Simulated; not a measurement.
**AlCl3 monolayer in a perpendicular field**

Wanted: the out-of-plane response of the AlCl3 monolayer. A positive field points along +c.

Main program and level: unnamed code; plane-wave DFT, PBE-D3(BJ), built-in PAW (set soft_1); PAW set soft_1.

## Step 1: Starting point

The cell holds 8 atoms: 6 Cl and 2 Al. Cell: a = 5.563 Å, b = 5.563 Å, c = 36.037 Å, α = 90.0°, β = 90.0°, γ = 120.0°. Vacuum lies along c.

## Step 2: Relaxation

The starting cell is a guess, so the in-plane lattice and the atoms are relaxed first, with the slab cut off from its images along the normal.

input.yaml

```yaml
crystal:
  lattice:
    - [5.56325, 0.0, 0.0]
    - [-2.781625, 4.8179158276, 0.0]
    - [0.0, 0.0, 36.0368419994]
  atoms:
    - { symbol: Cl, position: [0.64, 0.0, 0.4648021045] }
    - { symbol: Cl, position: [0.0, 0.64, 0.4648021045] }
    - { symbol: Cl, position: [0.36, 0.36, 0.4648021045] }
    - { symbol: Al, position: [0.3333333333, 0.6666666667, 0.5] }
    - { symbol: Al, position: [0.6666666667, 0.3333333333, 0.5] }
    - { symbol: Cl, position: [0.36, 0.0, 0.5351978955] }
    - { symbol: Cl, position: [0.0, 0.36, 0.5351978955] }
    - { symbol: Cl, position: [0.64, 0.64, 0.5351978955] }
  periodic: [true, true, false]
kpoints:
  mp_grid: { grid: [6, 6, 1] }
hamiltonian:
  xc: pbe
  dispersion: d3bj
  pseudopotentials: { kind: paw, paw: { folder: soft_1 } }
scf:
  occupations: { method: fermi_dirac, width: 0.05 }
  convergence: { dr2_threshold: 1.0e-09 }
relax:
  f_tol: 0.004
  max_steps: 90
  cell: {}
output:
  write_potential: true
  write_density: true
  volumetric_format: npy
```

Command:

```sh
dft run input.yaml --threads 2 --pin off --max-ram 3072MiB --backend cpu --events-out ev --progress --plain --runs-dir out
```

Numbers of over 12 decimals in the logs are rounded to 6 here.

The program printed:

```text
Warning: relax.cell: scf.convergence.dr2_threshold = 1e-9 eV is looser than the 5.08995194429e-10 eV advised for a relaxation that steers and ends on the stress (1e-10 eV for each atom of the cell: 8, times the square of relax.cell.stress_2d_tol = 0.05 N/m over 12.5 Å (the atoms' height at the walk's start and 5 Å past either face), 3.988e-2 GPa, over a crystal's default 0.05). What an SCF threshold leaves in a stress goes as its square root, and in the free energy as the threshold itself, and one threshold admits the most on a small cell: [figures from the program's tests cut] Set scf.convergence.dr2_threshold to 5.08995194429e-10 eV or tighter. [rest of the remark cut]
Engine: dft, aarch64-unknown-linux-gnu
Pseudopotentials: kind: paw
Pseudopotential: Cl, paw, valence charge 7, recommended cutoff 420 eV (normal), soft_1/Cl.paw
Pseudopotential: Al, paw, valence charge 3, recommended cutoff 420 eV (normal), soft_1/Al.paw
Functional definition: PBE
  parameter kappa = 0.804
  parameter beta = 0.066725
  exchange = pbe_x(kappa = kappa, mu = beta*pi^2/3)
  correlation = pbe_c(beta = beta)
Crystal: 8 atoms, lattice volume = 965.905 Å³
Basis set: ecut = 420 eV, 18901 PW (Γ), exchange–correlation on 80×80×486 points (8 copies of the dense FFT grid, shifted against one another)
Bands: 32, of which v1, the nominal top of the filled ones, is band 24 counted from 1 (23 counted from 0)
Symmetry: 12 space group operations
Space group: P-31m (ITA 162), of the structure as read, at distance tolerance 9.9e-5 Å
k-points: 7 of 36
Non-local potential: Cl, projectors of the file, l = 0: 2, l = 1: 2, l = 2: 1
Non-local potential: Al, projectors of the file, l = 0: 2, l = 1: 2, l = 2: 1
PAW form: soft (Blöchl's): semilocal exchange-correlation on the pseudo side does not see the compensation charge
PAW one-centre angular grid: Cl, 110 points (default); XC on 64 Gauss nodes
PAW one-centre angular grid: Al, 110 points (default); XC on 64 Gauss nodes
Initial density: superposition of atomic densities (neutral atoms: chi_scale 0, normalization atom)
Initial wavefunctions: pseudopotential atomic-orbital guess
Functional: x = pbe(κ = 0.804, μ = 0.219515), c = pbe(β = 0.066725)
SCF iter   1: F=—  HF=-7564.785920 eV  |F-HF|=—  |Δ(HF+E_count)|=         —  Δρ=1.55e-2  dr2=2.65e0  ethr=3.10e-3  ⟨swp⟩=24.1  Hψ=2608  notcnv=0
preconditioner: auto → Resta (q_TF=auto, 1.654 Å⁻¹)  ε∞=1.4  [insulator: Δε(μ)=6.622 eV  Ē_g=13.575 eV  σ=0.050 eV  W_gap=1.00  n_scr=84 (ndim 8)  ℏωp=8.3 eV  f_vac=0.810  D(μ)=0.00/eV (n_scr^D=0)  ε∞_Penn≈1.4  vacuum switching on, ρ_ref=1.3e-2 e/Å³]
SCF iter   2: F=—  HF=-7564.013180 eV  |F-HF|=—  |Δ(HF+E_count)|=   7.73e-1  Δρ=6.03e-3  dr2=2.28e-1  ethr=3.10e-3  ⟨swp⟩=4.9  Hψ=627  notcnv=0  defer=13
SCF iter   3: F=—  HF=-7563.972158 eV  |F-HF|=—  |Δ(HF+E_count)|=   4.10e-2  Δρ=2.24e-3  dr2=2.92e-2  ethr=4.75e-4  ⟨swp⟩=3.4  Hψ=464  notcnv=0  defer=16
SCF iter   4: F=—  HF=-7563.970501 eV  |F-HF|=—  |Δ(HF+E_count)|=   1.66e-3  Δρ=5.04e-4  dr2=4.68e-3  ethr=6.08e-5  ⟨swp⟩=3.6  Hψ=526  notcnv=0  defer=16
SCF iter   5: F=—  HF=-7563.969700 eV  |F-HF|=—  |Δ(HF+E_count)|=   8.01e-4  Δρ=9.41e-5  dr2=3.40e-5  ethr=9.74e-6  ⟨swp⟩=3.0  Hψ=452  notcnv=0  defer=16
SCF iter   6: F=—  HF=-7563.969792 eV  |F-HF|=—  |Δ(HF+E_count)|=   9.17e-5  Δρ=2.05e-5  dr2=2.50e-6  ethr=7.09e-8  ⟨swp⟩=3.3  Hψ=522  notcnv=0  defer=16
SCF iter   7: F=—  HF=-7563.970015 eV  |F-HF|=—  |Δ(HF+E_count)|=   2.23e-4  Δρ=2.35e-6  dr2=8.69e-8  ethr=5.22e-9  ⟨swp⟩=2.9  Hψ=490  notcnv=0  defer=16
SCF iter   8: F=—  HF=-7563.970015 eV  |F-HF|=—  |Δ(HF+E_count)|=   2.37e-9  Δρ=4.84e-7  dr2=2.41e-9  ethr=1.81e-10  ⟨swp⟩=3.6  Hψ=529  notcnv=0  defer=16
SCF iter   9: F=-7563.970015 eV  HF=-7563.970015 eV  |F-HF|=2.77e-10  |Δ(HF+E_count)|=  2.15e-10  Δρ=1.03e-7  dr2=6.63e-11  ethr=2.08e-12  ⟨swp⟩=11.6  Hψ=1847  notcnv=0
SCF 1 converged in 9 iterations: F = -7563.970015 eV  dr2 = 6.63e-11
  greatest PAW one-centre occupation: 0.907 electrons in one spin orbital (limit 2), on the Cl atom at site 7 (counted from 0), in its partial waves of l = 0
relax step   1: F+E_penalty+E_count = -7563.97001466 eV  Δ(F+E_penalty+E_count) = +0.000e0 eV  max|allowed force component| = 1.743e0 eV/Å  Δτ_max = 0.0000 Å  P = +9.973 N/m  Ω = 965.905 Å³  fix = [c, alpha, beta]  reactions: c +0.000 N/m  (9 SCF iters, accepted)
Crystal: 8 atoms, lattice volume = 1030.690 Å³
Basis set: ecut = 420 eV, 20269 PW (Γ), exchange–correlation on 80×80×486 points (8 copies of the dense FFT grid, shifted against one another)
Initial density: handed on by an earlier stage of this run
Initial wavefunctions: those handed on with the density
iter 1 solved again at ethr=4.92e-4 eV; its pass at ethr=3.10e-3 eV (dr2=2.36e-1 eV) is discarded
SCF iter   1: F=—  HF=-7565.192984 eV  |F-HF|=—  |Δ(HF+E_count)|=         —  Δρ=2.90e-3  dr2=2.32e-1  ethr=4.92e-4  ⟨swp⟩=3.4  Hψ=1847  notcnv=0
preconditioner: auto → Resta (q_TF=auto, 1.636 Å⁻¹)  ε∞=1.4  [insulator: Δε(μ)=5.893 eV  Ē_g=12.536 eV  σ=0.050 eV  W_gap=1.00  n_scr=84 (ndim 8)  ℏωp=8.0 eV  f_vac=0.815  D(μ)=0.00/eV (n_scr^D=0)  ε∞_Penn≈1.4  vacuum switching on, ρ_ref=1.1e-2 e/Å³]
SCF iter   2: F=—  HF=-7565.126906 eV  |F-HF|=—  |Δ(HF+E_count)|=   6.61e-2  Δρ=1.02e-3  dr2=1.65e-2  ethr=4.83e-4  ⟨swp⟩=4.4  Hψ=576  notcnv=0  defer=5
SCF iter   3: F=—  HF=-7565.120972 eV  |F-HF|=—  |Δ(HF+E_count)|=   5.93e-3  Δρ=4.36e-4  dr2=1.67e-3  ethr=3.44e-5  ⟨swp⟩=3.1  Hψ=553  notcnv=0  defer=8
SCF iter   4: F=—  HF=-7565.120873 eV  |F-HF|=—  |Δ(HF+E_count)|=   9.94e-5  Δρ=1.33e-4  dr2=2.66e-4  ethr=3.48e-6  ⟨swp⟩=3.4  Hψ=480  notcnv=0  defer=8
SCF iter   5: F=—  HF=-7565.120837 eV  |F-HF|=—  |Δ(HF+E_count)|=   3.56e-5  Δρ=2.94e-5  dr2=4.68e-6  ethr=5.55e-7  ⟨swp⟩=3.0  Hψ=425  notcnv=0  defer=8
SCF iter   6: F=—  HF=-7565.121017 eV  |F-HF|=—  |Δ(HF+E_count)|=   1.80e-4  Δρ=6.59e-6  dr2=7.80e-7  ethr=9.74e-9  ⟨swp⟩=3.4  Hψ=532  notcnv=0  defer=8
SCF iter   7: F=—  HF=-7565.121017 eV  |F-HF|=—  |Δ(HF+E_count)|=   1.14e-7  Δρ=1.57e-6  dr2=2.83e-8  ethr=1.62e-9  ⟨swp⟩=2.9  Hψ=426  notcnv=0  defer=8
SCF iter   8: F=—  HF=-7565.121017 eV  |F-HF|=—  |Δ(HF+E_count)|=   6.83e-9  Δρ=5.89e-7  dr2=8.99e-9  ethr=5.89e-11  ⟨swp⟩=3.4  Hψ=535  notcnv=0  defer=8
SCF iter   9: F=-7565.121017 eV  HF=-7565.121017 eV  |F-HF|=4.33e-10  |Δ(HF+E_count)|=   1.99e-9  Δρ=1.53e-7  dr2=5.82e-10  ethr=2.08e-12  ⟨swp⟩=10.0  Hψ=1980  notcnv=0
SCF 2 converged in 9 iterations: F = -7565.121017 eV  dr2 = 5.82e-10
[...]
SCF iter   3: F=—  HF=-7565.350574 eV  |F-HF|=—  |Δ(HF+E_count)|=   1.14e-3  Δρ=2.24e-4  dr2=4.84e-4  ethr=8.91e-6  ⟨swp⟩=3.3  Hψ=513  notcnv=0  defer=8
SCF iter   4: F=—  HF=-7565.350599 eV  |F-HF|=—  |Δ(HF+E_count)|=   2.53e-5  Δρ=8.27e-5  dr2=7.86e-5  ethr=1.01e-6  ⟨swp⟩=2.9  Hψ=407  notcnv=0  defer=8
SCF iter   5: F=—  HF=-7565.350537 eV  |F-HF|=—  |Δ(HF+E_count)|=   6.21e-5  Δρ=1.81e-5  dr2=2.86e-6  ethr=1.64e-7  ⟨swp⟩=2.9  Hψ=511  notcnv=0  defer=8
SCF iter   6: F=—  HF=-7565.350750 eV  |F-HF|=—  |Δ(HF+E_count)|=   2.13e-4  Δρ=2.71e-6  dr2=9.23e-8  ethr=5.95e-9  ⟨swp⟩=2.7  Hψ=451  notcnv=0  defer=8
SCF iter   7: F=—  HF=-7565.350750 eV  |F-HF|=—  |Δ(HF+E_count)|=   3.42e-8  Δρ=7.28e-7  dr2=7.74e-9  ethr=1.92e-10  ⟨swp⟩=3.4  Hψ=545  notcnv=0  defer=8
SCF iter   8: F=-7565.350750 eV  HF=-7565.350750 eV  |F-HF|=1.50e-10  |Δ(HF+E_count)|=  4.00e-11  Δρ=1.43e-7  dr2=2.95e-10  ethr=2.08e-12  ⟨swp⟩=11.4  Hψ=1799  notcnv=0
SCF 3 converged in 8 iterations: F = -7565.350750 eV  dr2 = 2.95e-10
relax step   3: F+E_penalty+E_count = -7565.35075001 eV  Δ(F+E_penalty+E_count) = -2.297e-1 eV  max|allowed force component| = 1.680e-1 eV/Å  Δτ_max = 0.0151 Å  P = +0.759 N/m  Ω = 1087.362 Å³  energy of the carried Pulay correction = -1.225e-3 eV  fix = [c, alpha, beta]  reactions: c +0.000 N/m  (8 SCF iters, accepted)
[...]
relax step   4: F+E_penalty+E_count = -7565.36237856 eV  Δ(F+E_penalty+E_count) = -1.163e-2 eV  max|allowed force component| = 7.241e-2 eV/Å  Δτ_max = 0.0298 Å  P = +0.025 N/m  Ω = 1103.895 Å³  energy of the carried Pulay correction = -1.381e-3 eV  fix = [c, alpha, beta]  reactions: c +0.000 N/m  (8 SCF iters, accepted)
[...]
relax step   5: F+E_penalty+E_count = -7565.36561890 eV  Δ(F+E_penalty+E_count) = -3.240e-3 eV  max|allowed force component| = 3.890e-3 eV/Å  Δτ_max = 0.0166 Å  P = -0.045 N/m  Ω = 1105.725 Å³  energy of the carried Pulay correction = -1.398e-3 eV  fix = [c, alpha, beta]  reactions: c -0.000 N/m  (7 SCF iters, accepted)
[...]
relax step   6: F+E_penalty+E_count = -7565.36855115 eV  Δ(F+E_penalty+E_count) = -2.932e-3 eV  max|allowed force component| = 4.012e-3 eV/Å  Δτ_max = 0.0000 Å  P = -0.032 N/m  Ω = 1105.725 Å³  fix = [c, alpha, beta]  reactions: c -0.000 N/m  stress off target by 3.15e-2 N/m on what of the cell is left free  SCF on the basis re-selected at this cell (its energy is not comparable with the rows above)  (7 SCF iters)
[...]
relax step   7: F+E_penalty+E_count = -7565.36857288 eV  Δ(F+E_penalty+E_count) = -2.174e-5 eV  max|allowed force component| = 8.416e-4 eV/Å  Δτ_max = 0.0015 Å  P = -0.021 N/m  Ω = 1105.725 Å³  fix = [c, alpha, beta]  reactions: c -0.000 N/m  (5 SCF iters, accepted)
iter 1 solved again at ethr=3.07e-6 eV; its pass at ethr=3.10e-3 eV (dr2=1.47e-3 eV) is discarded
SCF iter   1: F=—  HF=-7565.368419 eV  |F-HF|=—  |Δ(HF+E_count)|=         —  Δρ=2.01e-6  dr2=5.11e-8  ethr=3.07e-6  ⟨swp⟩=5.3  Hψ=3031  notcnv=0
eigensolver tolerance schedule: the retry pair's looser diagonalisation over-reported the residual by 28774.18 of it (diagonalisation noise at an unbounded share of the residual, at the tolerance the schedule requests for it); recorded, not acted on — ethr = c·dr2/N_el stays at c = 1.0e-1
SCF iter   2: F=—  HF=-7565.368573 eV  |F-HF|=—  |Δ(HF+E_count)|=   1.54e-4  Δρ=1.84e-6  dr2=7.04e-8  ethr=1.07e-10  ⟨swp⟩=6.3  Hψ=980  notcnv=0
SCF iter   3: F=—  HF=-7565.368573 eV  |F-HF|=—  |Δ(HF+E_count)|=   1.60e-8  Δρ=9.11e-7  dr2=1.22e-8  ethr=1.07e-10  ⟨swp⟩=3.0  Hψ=362  notcnv=0
SCF iter   4: F=—  HF=-7565.368573 eV  |F-HF|=—  |Δ(HF+E_count)|=   2.22e-9  Δρ=6.10e-7  dr2=5.42e-9  ethr=2.55e-11  ⟨swp⟩=2.3  Hψ=343  notcnv=0
SCF iter   5: F=-7565.368573 eV  HF=-7565.368573 eV  |F-HF|=1.74e-10  |Δ(HF+E_count)|=  8.17e-10  Δρ=1.62e-7  dr2=2.31e-10  ethr=2.08e-12  ⟨swp⟩=18.3  Hψ=2277  notcnv=0
SCF 8 converged in 5 iterations: F = -7565.368573 eV  dr2 = 2.31e-10
relax step   8: F+E_penalty+E_count = -7565.36857288 eV  Δ(F+E_penalty+E_count) = -2.083e-10 eV  max|allowed force component| = 8.400e-4 eV/Å  Δτ_max = 0.0000 Å  P = -0.021 N/m  Ω = 1105.725 Å³  fix = [c, alpha, beta]  reactions: c -0.000 N/m  stress off target by 2.06e-2 N/m on what of the cell is left free  SCF on the basis re-selected at this cell (its energy is not comparable with the rows above)  (5 SCF iters)
basis re-selected at this cell: Δ(F+E_penalty+E_count) = -2.083e-10 eV, ΔP = +0.000 N/m vs the last step (what re-selecting the basis moved, of the pressure what is left beyond the Pulay correction that the steps carried, after the strain that the cell walked since its last selection, with what the two solves' SCF thresholds leave and, on support functions, any second-order correction that the steps lacked; it is no  [...]
SCF converged after 5 iterations
Free energy (F): -7565.368573 eV
Harris-Foulkes:  -7565.368573 eV  (|F-HF|=1.74e-10)
Internal energy: -7565.368573 eV  (E = F + TS)
E sigma→0 (E₀):  -7565.368573 eV
Fermi energy:    -5.128069 eV
--- Per-component energies (eV) ---
  E_band       = -605.461104
  E_kinetic    = 968.889571
  E_local      = -52030.556332  (includes V_loc(G=0)·N_el)
  E_nonlocal   = 204.572836
  E_hartree    = 25518.033015
  E_xc         = -722.723105
  E_vxc        = -760.866626  (∫ρ·V_xc dr)
  E_paw        = -4892.800395  (= ΣΔE_a)
  E_vpaw       = -23.567662  (= ΣTr[D̂ρ^β])
  E_aug_tail   = 0.000643  (compensation charges beyond the density's cutoff)
  E_ewald      = 23390.468240
  E_disp       = -1.253046  (pairwise vdW)
  E_smearing   = -0.000000  (= −TS)
  E_closure    = -0.000000  (closes the sum)
  Σ components = -7565.368573   (vs F -7565.368573, Δ=0.00e0)
--- Forces (eV/Å), atoms counted from 1 ---
  atom   1  Cl     0.00083996    -0.00000000    -0.00069931
  atom   2  Cl    -0.00041998     0.00072743    -0.00069931
  atom   3  Cl    -0.00041998    -0.00072743    -0.00069931
  atom   4  Al     0.00000000     0.00000000    -0.00000000
  atom   5  Al     0.00000000    -0.00000000     0.00000000
  atom   6  Cl    -0.00083996    -0.00000000     0.00069931
  atom   7  Cl     0.00041998    -0.00072743     0.00069931
  atom   8  Cl     0.00041998     0.00072743     0.00069931
  max |Σ_I F_I| component: 1.97e-17 eV/Å
--- 2D stress c σ (N/m, compression-positive) ---
       -0.020640       0.000000      -0.000000
        0.000000      -0.020640       0.000000
       -0.000000       0.000000      -0.000000
  P = ½ c Tr σ = -0.0206 N/m
--- Band table (eV; the first three rows and the last of 7) ---
  k-point 0: bands = [... 20 lower, -8.0555, -8.0555, -7.9604, -7.9604, -2.3263, -2.2338, -0.6871 (-0.6871°), -0.2645 (-0.2656°), ... 4 higher]
  k-point 1: bands = [... 20 lower, -8.3663, -8.1538, -8.0405, -7.9600, -2.2732, -2.0340, -0.4182 (-0.4182°), -0.3307 (-0.3308°), ... 4 higher]
  k-point 2: bands = [... 20 lower, -8.3770, -8.1701, -8.1041, -8.0234, -2.2795, -1.8205, -0.2231 (-0.2232°), -0.0657 (-0.0657°), ... 4 higher]
  k-point 6: bands = [... 20 lower, -8.4764, -8.1956, -7.9992, -7.9992, -2.2246, -2.2246, -0.2729, -0.2729, ... 4 higher]
  ° read free of the cell's end (the report's vacuum.weakly_bound_levels)
--- Relaxed structure (6 steps of the walk, 6 accepted, 2 SCFs on fresh bases) ---
  F+E_penalty+E_count = -7565.36857288 eV   max|allowed force component| = 8.400e-4 eV/Å   (the final SCF, on the basis selected at the relaxed cell)
  cell:  # Å, volume = 1105.7253 Å³
    - [5.952302, 0, 0]
    - [-2.976151, 5.154845, 0]
    - [0, 0, 36.0368419994]
  atoms:
    - { symbol: Cl, position: [0.641732, 0, 0.462952] }
    - { symbol: Cl, position: [0, 0.641732, 0.462952] }
    - { symbol: Cl, position: [0.358268, 0.358268, 0.462952] }
    - { symbol: Al, position: [0.333333, 0.666667, 0.5] }
    - { symbol: Al, position: [0.666667, 0.333333, 0.5] }
    - { symbol: Cl, position: [0.358268, 0, 0.537048] }
    - { symbol: Cl, position: [-2.7755575615628914e-17, 0.358268, 0.537048] }
    - { symbol: Cl, position: [0.641732, 0.641732, 0.537048] }
```

Elapsed: 87 s, on 2 threads of Arm Neoverse V1, shared host; peak memory 1.1 GiB.

Relaxation path:

| step | energy less that of the first step (eV) | largest force component (eV/Å) | volume (Å³) |
| --- | --- | --- | --- |
| 1 | 0.0000 | 1.7433 | 965.91 |
| 2 | -1.1510 | 0.5830 | 1030.69 |
| 3 | -1.3807 | 0.1680 | 1087.36 |
| 4 | -1.3924 | 0.0724 | 1103.90 |
| 5 | -1.3956 | 0.0039 | 1105.73 |
| 6* | -1.3985 | 0.0040 | 1105.73 |
| 7 | -1.3986 | 0.0008 | 1105.73 |
| 8* | -1.3986 | 0.0008 | 1105.73 |

Relaxation steps marked * repeat the geometry before them on a plane-wave basis chosen anew for their cell, so energy and pressure can jump there.

The run keeps the 12 symmetry operations that it works with, so distortions that break them were not tested.

| cell as run | before | after | change |
| --- | --- | --- | --- |
| a (Å) | 5.563 | 5.952 | +7.0 % |
| b (Å) | 5.563 | 5.952 | +7.0 % |

The atoms that moved most (Å, along periodic axes as changes of fractional coordinates times the final cell, across vacuum about the mean position):

| atom | dx | dy | dz | length |
| --- | --- | --- | --- | --- |
| Cl3 | -0.005 | -0.009 | -0.067 | 0.067 |
| Cl7 | 0.005 | -0.009 | 0.067 | 0.067 |
| Cl6 | -0.010 | 0.000 | 0.067 | 0.067 |
| Cl1 | 0.010 | 0.000 | -0.067 | 0.067 |
| Cl2 | -0.005 | 0.009 | -0.067 | 0.067 |
| Cl8 | 0.005 | 0.009 | 0.067 | 0.067 |

Numbers from this step:

```yaml
gap_on_the_k_mesh: 5.529 eV
```

The lattice constant a goes from 5.563 to 5.952 Å.

(Part 1 of 2 ends here.)

[Logs are printed without paths, hosts, clocks, repeated set-up lines and the standing remarks that a program may print on its own settings, such as how far it seeks lower states.]

[Hosts, paths, dates, database ids (printed as entryN), source tags and the programs' standing remarks are cut or masked in the printed files.]

[Maps of the electrostatic potential energy from the program leave out the sawtooth potential of an applied field or a dipole correction, so their vacuum need not be flat; planar profiles and work functions include it.]
